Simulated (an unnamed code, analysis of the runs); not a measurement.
# Scatterers in a linear Fe chain, part 2 of 2

Which defect blocks the current most, and in which spin?

unnamed code; DFT PBE, plane waves, PAW; relaxation of a chain's period (the session's first sound run).

So far, conductance of the junction (G₀): step 6 (transmission between the leads, k-mesh 1×1×5, defect one Fe …) 0.981.

In doubt: warnings of the run leave room for a lower electronic state, so energies may not be the lowest and differences between runs may mislead.

### Step 8. Relaxation of the scattering region, 13 atoms, defect one Fe replaced by La

This step: DFT PBE, plane waves, PAW; relaxation of a junction in a chain, ends held (unnamed code).

System of this step: linear Fe chain, one Fe replaced by La. The cell holds 13 atoms: 12 Fe and 1 La. Cell: a = 7.500 Å, b = 7.500 Å, c = 30.807 Å, α = 90.0°, β = 90.0°, γ = 90.0°. Regions: held atoms, 7 atoms (7 Fe); free atoms, 6 atoms (5 Fe and 1 La). Vacuum lies along a and b. The structure's axis is c.

input.yaml

```yaml
crystal:
  lattice:
    - [7.5, 0.0, 0.0]
    - [0.0, 7.5, 0.0]
    - [0.0, 0.0, 30.8073491858]
  atoms:
    - { symbol: Fe, position: [0.5, 0.5, 0.0], spin: 2.95 }
    - { symbol: Fe, position: [0.5, 0.5, 0.073552253], spin: 2.95 }
    - { symbol: Fe, position: [0.5, 0.5, 0.147104506], spin: 2.95 }
    - { symbol: Fe, position: [0.5, 0.5, 0.220656759], spin: 2.95 }
    - { symbol: Fe, position: [0.5, 0.5, 0.294209011], spin: 2.95 }
    - { symbol: Fe, position: [0.5, 0.5, 0.367761264], spin: 2.95 }
    - { symbol: La, position: [0.5, 0.5, 0.463223874], spin: 1.0 }
    - { symbol: Fe, position: [0.5, 0.5, 0.558686483], spin: 2.95 }
    - { symbol: Fe, position: [0.5, 0.5, 0.632238736], spin: 2.95 }
    - { symbol: Fe, position: [0.5, 0.5, 0.705790989], spin: 2.95 }
    - { symbol: Fe, position: [0.5, 0.5, 0.779343241], spin: 2.95 }
    - { symbol: Fe, position: [0.5, 0.5, 0.852895494], spin: 2.95 }
    - { symbol: Fe, position: [0.5, 0.5, 0.926447747], spin: 2.95 }
magnetization:
  spin_polarized: true
kpoints:
  mp_grid: { grid: [1, 1, 2] }
scf:
  occupations: { method: fermi_dirac, width: 0.05 }
hamiltonian:
  xc: pbe
relax:
  constraints: [{ sites: [0, 1, 2, 3, 10, 11, 12] }]
  f_tol: 0.03
  max_steps: 40
```

On the command line:

```bash
$ dft run input.yaml --threads 4 --pin off --max-ram 8192MiB --backend cpu --events-out ev --progress --plain --runs-dir out
```

Elapsed: 6.1 min, on 4 threads of Intel Xeon Platinum 8259CL at 2.50GHz (Skylake/Cascade Lake), shared host; peak memory 4.1 GiB.

Relaxation path:

| step | energy less that of the first step (eV) | largest force component (eV/Å) |
| --- | --- | --- |
| 1 | 0.0000 | 0.8640 |
| 2 | -0.2156 | 0.7669 |
| 3 | -0.4920 | 0.6632 |
| 4 | -0.7507 | 1.0555 |
| 5 | -1.2114 | 1.8321 |
| 6 | -1.4493 | 1.3674 |
| 7 | -1.3213 | 4.7431 |
| 8 | -1.5778 | 0.7453 |
| 9 | -1.6318 | 0.4761 |
| 10 | -1.6494 | 0.5077 |
| 11 | -1.6564 | 0.1719 |
| 12 | -1.6575 | 0.0189 |
| 13 | -1.6575 | 0.0190 |

Relaxation step 7 was tried and not accepted.

The atoms that moved most (Å):

```
atom     dx     dy      dz  length
 La7  0.000  0.000   0.490   0.490
 Fe8  0.000  0.000  -0.441   0.441
 Fe5  0.000  0.000   0.275   0.275
Fe10  0.000  0.000  -0.273   0.273
 Fe9  0.000  0.000  -0.133   0.133
 Fe6  0.000  0.000   0.111   0.111
```

This step gave:

- energy at zero smearing: -59976.8561 eV
- total moment: 37.27 μB
- absolute moment: 38.38 μB

Site moment by atom:

```csv
atom,site moment (μB)
Fe1,2.99
Fe2,2.94
Fe3,2.99
Fe4,3.01
Fe5,2.84
Fe6,2.79
La7,-0.03
Fe8,0.92
Fe9,2.88
Fe10,2.90
Fe11,3.02
Fe12,2.98
Fe13,2.95
```

The largest force component on a free atom ends at 0.019 eV/Å, under the limit of 0.03. La ends nearest to Fe at 2.01 Å and Fe at 3.32 Å.

### Step 9. Transmission, k-mesh 1×1×4, defect one Fe replaced by La

This step: DFT PBE, plane waves, PAW; transmission of a junction in a chain (unnamed code).

The transmission is computed for this geometry in the same way.

input.yaml

```yaml
crystal:
  lattice:
    - [7.5, 0.0, 0.0]
    - [0.0, 7.5, 0.0]
    - [0.0, 0.0, 30.8073491858]
  atoms:
    - { symbol: Fe, position: [0.5, 0.5, 1.0e-10], spin: 2.95 }
    - { symbol: Fe, position: [0.5, 0.5, 0.0735522531], spin: 2.95 }
    - { symbol: Fe, position: [0.5, 0.5, 0.1471045061], spin: 2.95 }
    - { symbol: Fe, position: [0.5, 0.5, 0.2206567586], spin: 2.95 }
    - { symbol: Fe, position: [0.5, 0.5, 0.3031451486], spin: 2.84 }
    - { symbol: Fe, position: [0.5, 0.5, 0.371367868], spin: 2.79 }
    - { symbol: La, position: [0.5, 0.5, 0.4791176707] }
    - { symbol: Fe, position: [0.5, 0.5, 0.5443700425], spin: 0.92 }
    - { symbol: Fe, position: [0.5, 0.5, 0.6279269481], spin: 2.88 }
    - { symbol: Fe, position: [0.5, 0.5, 0.6969189825], spin: 2.9 }
    - { symbol: Fe, position: [0.5, 0.5, 0.7793432411], spin: 2.95 }
    - { symbol: Fe, position: [0.5, 0.5, 0.8528954941], spin: 2.95 }
    - { symbol: Fe, position: [0.5, 0.5, 0.9264477471], spin: 2.95 }
magnetization:
  spin_polarized: true
kpoints:
  mp_grid: { grid: [1, 1, 4] }
scf:
  occupations: { method: fermi_dirac, width: 0.05 }
hamiltonian:
  xc: pbe
output:
  transmission:
    e_range: [-2, 2]
    de: 0.035
    kmesh: [1, 1]
    reduced_basis: true
    leads: [[12, 0]]
  dos: { projected: true, e_range: [-4, 3] }
  write_potential: true
  write_density: true
  volumetric_format: npy
```

Elapsed: 18 min, on 4 threads; peak memory 5.1 GiB.

This step gave:

| Quantity | Value |
| --- | --- |
| energy at zero smearing | -59976.8658 eV |
| total moment | 37.18 μB |
| absolute moment | 38.22 μB |
| transmission at the energy nearest the Fermi level, spin up | 0.6514 |
| transmission at the energy nearest the Fermi level, spin down | 0.8911 |
| step of the lead's Hamiltonian | 33.4 meV |
| conductance of the junction | 0.7657 G₀ |

The transmission by energy, zero at the Fermi level:

```csv
energy (eV),spin up,spin down
-2.000,0.587,0.177
-1.895,0.212,0.188
-1.790,0.265,0.221
-1.685,0.317,0.307
-1.615,0.360,0.489
-1.580,0.404,0.740
-1.510,0.667,9.4e-4
-1.440,1.19,0.105
-1.405,1.10,0.154
-1.300,0.342,0.279
-1.195,0.358,0.399
-1.090,0.439,0.522
-0.985,0.466,0.674
-0.915,0.482,0.989
-0.810,0.507,0.877
-0.705,0.531,0.851
-0.600,0.553,0.921
-0.495,0.574,0.800
-0.390,0.593,0.760
-0.285,0.610,0.767
-0.215,0.621,0.799
-0.110,0.637,0.837
-0.005,0.651,0.891
0.100,0.666,0.891
0.205,0.680,0.890
0.310,0.695,0.888
0.415,0.710,0.881
0.485,0.720,0.863
0.590,0.737,0.849
0.695,0.756,0.908
0.800,0.778,1.39
0.905,0.804,2.51
0.975,0.824,2.69
1.010,0.833,2.68
1.080,0.844,2.61
1.115,0.838,2.52
1.185,0.739,2.23
1.290,0.0803,1.86
1.395,0.160,1.97
1.500,1.59,2.08
1.605,2.24,1.78
1.710,2.52,1.97
1.815,2.34,2.16
1.885,2.14,0.501
```

The open channels of the lead by energy, zero at the Fermi level:

```csv
energy (eV),spin up,spin down
-2.000,4,1
-1.790,4,1
-1.615,4,1
-1.405,4,1
-1.195,4,3
-0.985,1,3
-0.810,1,3
-0.600,1,4
-0.390,1,4
-0.215,1,5
-0.005,1,5
0.205,1,5
0.415,1,6
0.590,1,5
0.800,1,5
1.010,1,5
1.185,1,4
1.395,1,4
1.605,3,4
1.815,3,3
```

Projected DOS an atom over height of the atomic layer and energy from the Fermi level. Layers: Fe Fe Fe Fe Fe Fe La Fe Fe Fe Fe Fe Fe (hydrogen named only where alone); broadened by a Gaussian of 0.15 eV, since few k-points sample the long cell.

Ten even steps from '0' (0.03 states/eV) to '9' (7.54 states/eV), each cell a mean:
```
1110119111011
1121326022121
2232222033232
2323331032323
3334220122433
3223111222322
2222110121222
1212110212212
2121221322121
2221330323122
3432430223234
2221331423122
0111122821111
1011012710211
2112121511211
2323341233323
4443440043344
5445440044444
4446440055644
3233110022322
0000000000000
0000000000000
```
Columns: height of the atomic layer (Å) from 3.1e-9 to 28.5 (not evenly spaced); rows upwards: energy from the Fermi level (eV) from -3.98 to 1.47.

The conductance is 0.766 G₀, with 1 spin-up and 5 spin-down channels open in the lead. The lead's Hamiltonian steps by 33.4 meV, which the program calls too much for a lead.

### Step 10. Landauer integrals

This step: Landauer integrals over the computed T(E), interpolated linearly between its energies (analysis of the runs above).

Numbers from this step:

```yaml
conductance_at_300_k_interpolated_from_t_e: 0.7652 G₀
thermopower_at_300_k: -1.415 μV/K
lorenz_number_over_l0: 0.9922
spin_polarisation_of_the_transmission: -15.37 %
```

T(E) held rigid; rough near sharp steps of T(E). The conductance at 300 K by shift of the leads' level:

```csv
shift of the leads' level (eV),conductance at 300 K (G₀)
-1.65,0.373
-1.55,0.469
-1.45,0.544
-1.40,0.541
-1.30,0.353
-1.20,0.378
-1.10,0.475
-1.05,0.515
-0.95,0.644
-0.85,0.721
-0.75,0.690
-0.65,0.710
-0.60,0.720
-0.50,0.692
-0.40,0.681
-0.30,0.687
-0.20,0.714
-0.15,0.727
-0.05,0.755
0.05,0.770
0.15,0.781
0.20,0.784
0.30,0.790
0.40,0.794
0.50,0.792
0.60,0.799
0.65,0.816
0.75,0.955
0.85,1.36
0.95,1.70
1.05,1.73
1.10,1.67
1.20,1.39
1.30,1.03
1.40,1.22
1.45,1.53
1.55,1.94
1.65,2.12
```

T(E) held rigid; rough near sharp steps of T(E). Thermopower at 300 K against shift of the leads' level:

```csv
shift of the leads' level (eV),thermopower at 300 K (μV/K)
-1.6,-17.6
-1.4,15.7
-1.2,-17.9
-1.0,-16.4
-0.8,3.23
-0.6,0.170
-0.4,0.736
-0.2,-2.82
0.0,-1.42
0.2,-0.660
0.4,-0.0702
0.6,-2.15
0.8,-26.6
1.0,-1.16
1.2,20.0
1.4,-30.3
1.6,-6.45
```

The two levels move by half the bias each and T(E) is held rigid. The current from the zero-bias T(E) by bias:

```
bias (V)  current from the zero-bias T(E) (μA)
   0.000                                     0
   0.100                                  5.92
   0.200                                  11.8
   0.300                                  17.7
   0.400                                  23.5
   0.500                                  29.3
   0.600                                  35.0
   0.700                                  40.7
   0.800                                  46.4
   0.900                                  52.2
   1.000                                  57.9
   1.100                                  63.7
   1.200                                  69.5
   1.300                                  75.4
   1.400                                  81.4
   1.500                                  87.6
   1.600                                  94.3
   1.700                                   102
   1.800                                   110
   1.900                                   119
   2.000                                   128
```

The thermopower is -1.41 μV/K. The Lorenz ratio is 0.99, where the Wiedemann-Franz law gives 1. Moving the level by up to 0.1 eV either way gives -2.7 to -0.99 μV/K.

### Step 11. Outcome

```yaml
conductance_of_the_perfect_wire: 3.00 G₀
conductance_one_fe_replaced_by_zn: 0.981 G₀
thermopower_one_fe_replaced_by_zn: -0.502 μV/K
conductance_one_fe_replaced_by_la: 0.766 G₀
thermopower_one_fe_replaced_by_la: -1.41 μV/K
```

In words: The lowest conductance comes with one Fe replaced by La (0.766 G₀) and the highest with one Fe replaced by Zn (0.981 G₀). With one Fe replaced by Zn, 33 % of the conductance of that run's own lead (3.00 G₀) is left. With one Fe replaced by La, 26 % of the conductance of that run's own lead (3.00 G₀) is left. Transport is coherent and elastic here: the atoms are frozen, so scattering by vibrations plays no part. The free region is short: held atoms still bear up to 0.7 eV/Å after a relaxation, and in that cell it isn't centred on the defect. Spin-orbit coupling is left out, which matters for the bands of heavy atoms. No search over magnetic orders was made; another may lie lower. In 2 runs the program finds the step of the lead's Hamiltonian too large, so longer leads may change the transmission. The program warns that another magnetic order came up in at least one run, so relaxation and transmission may not share one magnetic state, and it may not be the lowest. For the perfect chain only parallel moments were started; its antiparallel and spiral orders were not tested. The lead's cell of one atom keeps the chain straight and evenly spaced; a zigzag or dimerised form may lie lower.

[Logs are printed without paths, hosts, clocks, repeated set-up lines and the standing remarks that a program may print on its own settings, such as how far it seeks lower states.]

[Hosts, paths, dates, database ids (printed as entryN), source tags and the programs' standing remarks are cut or masked in the printed files.]
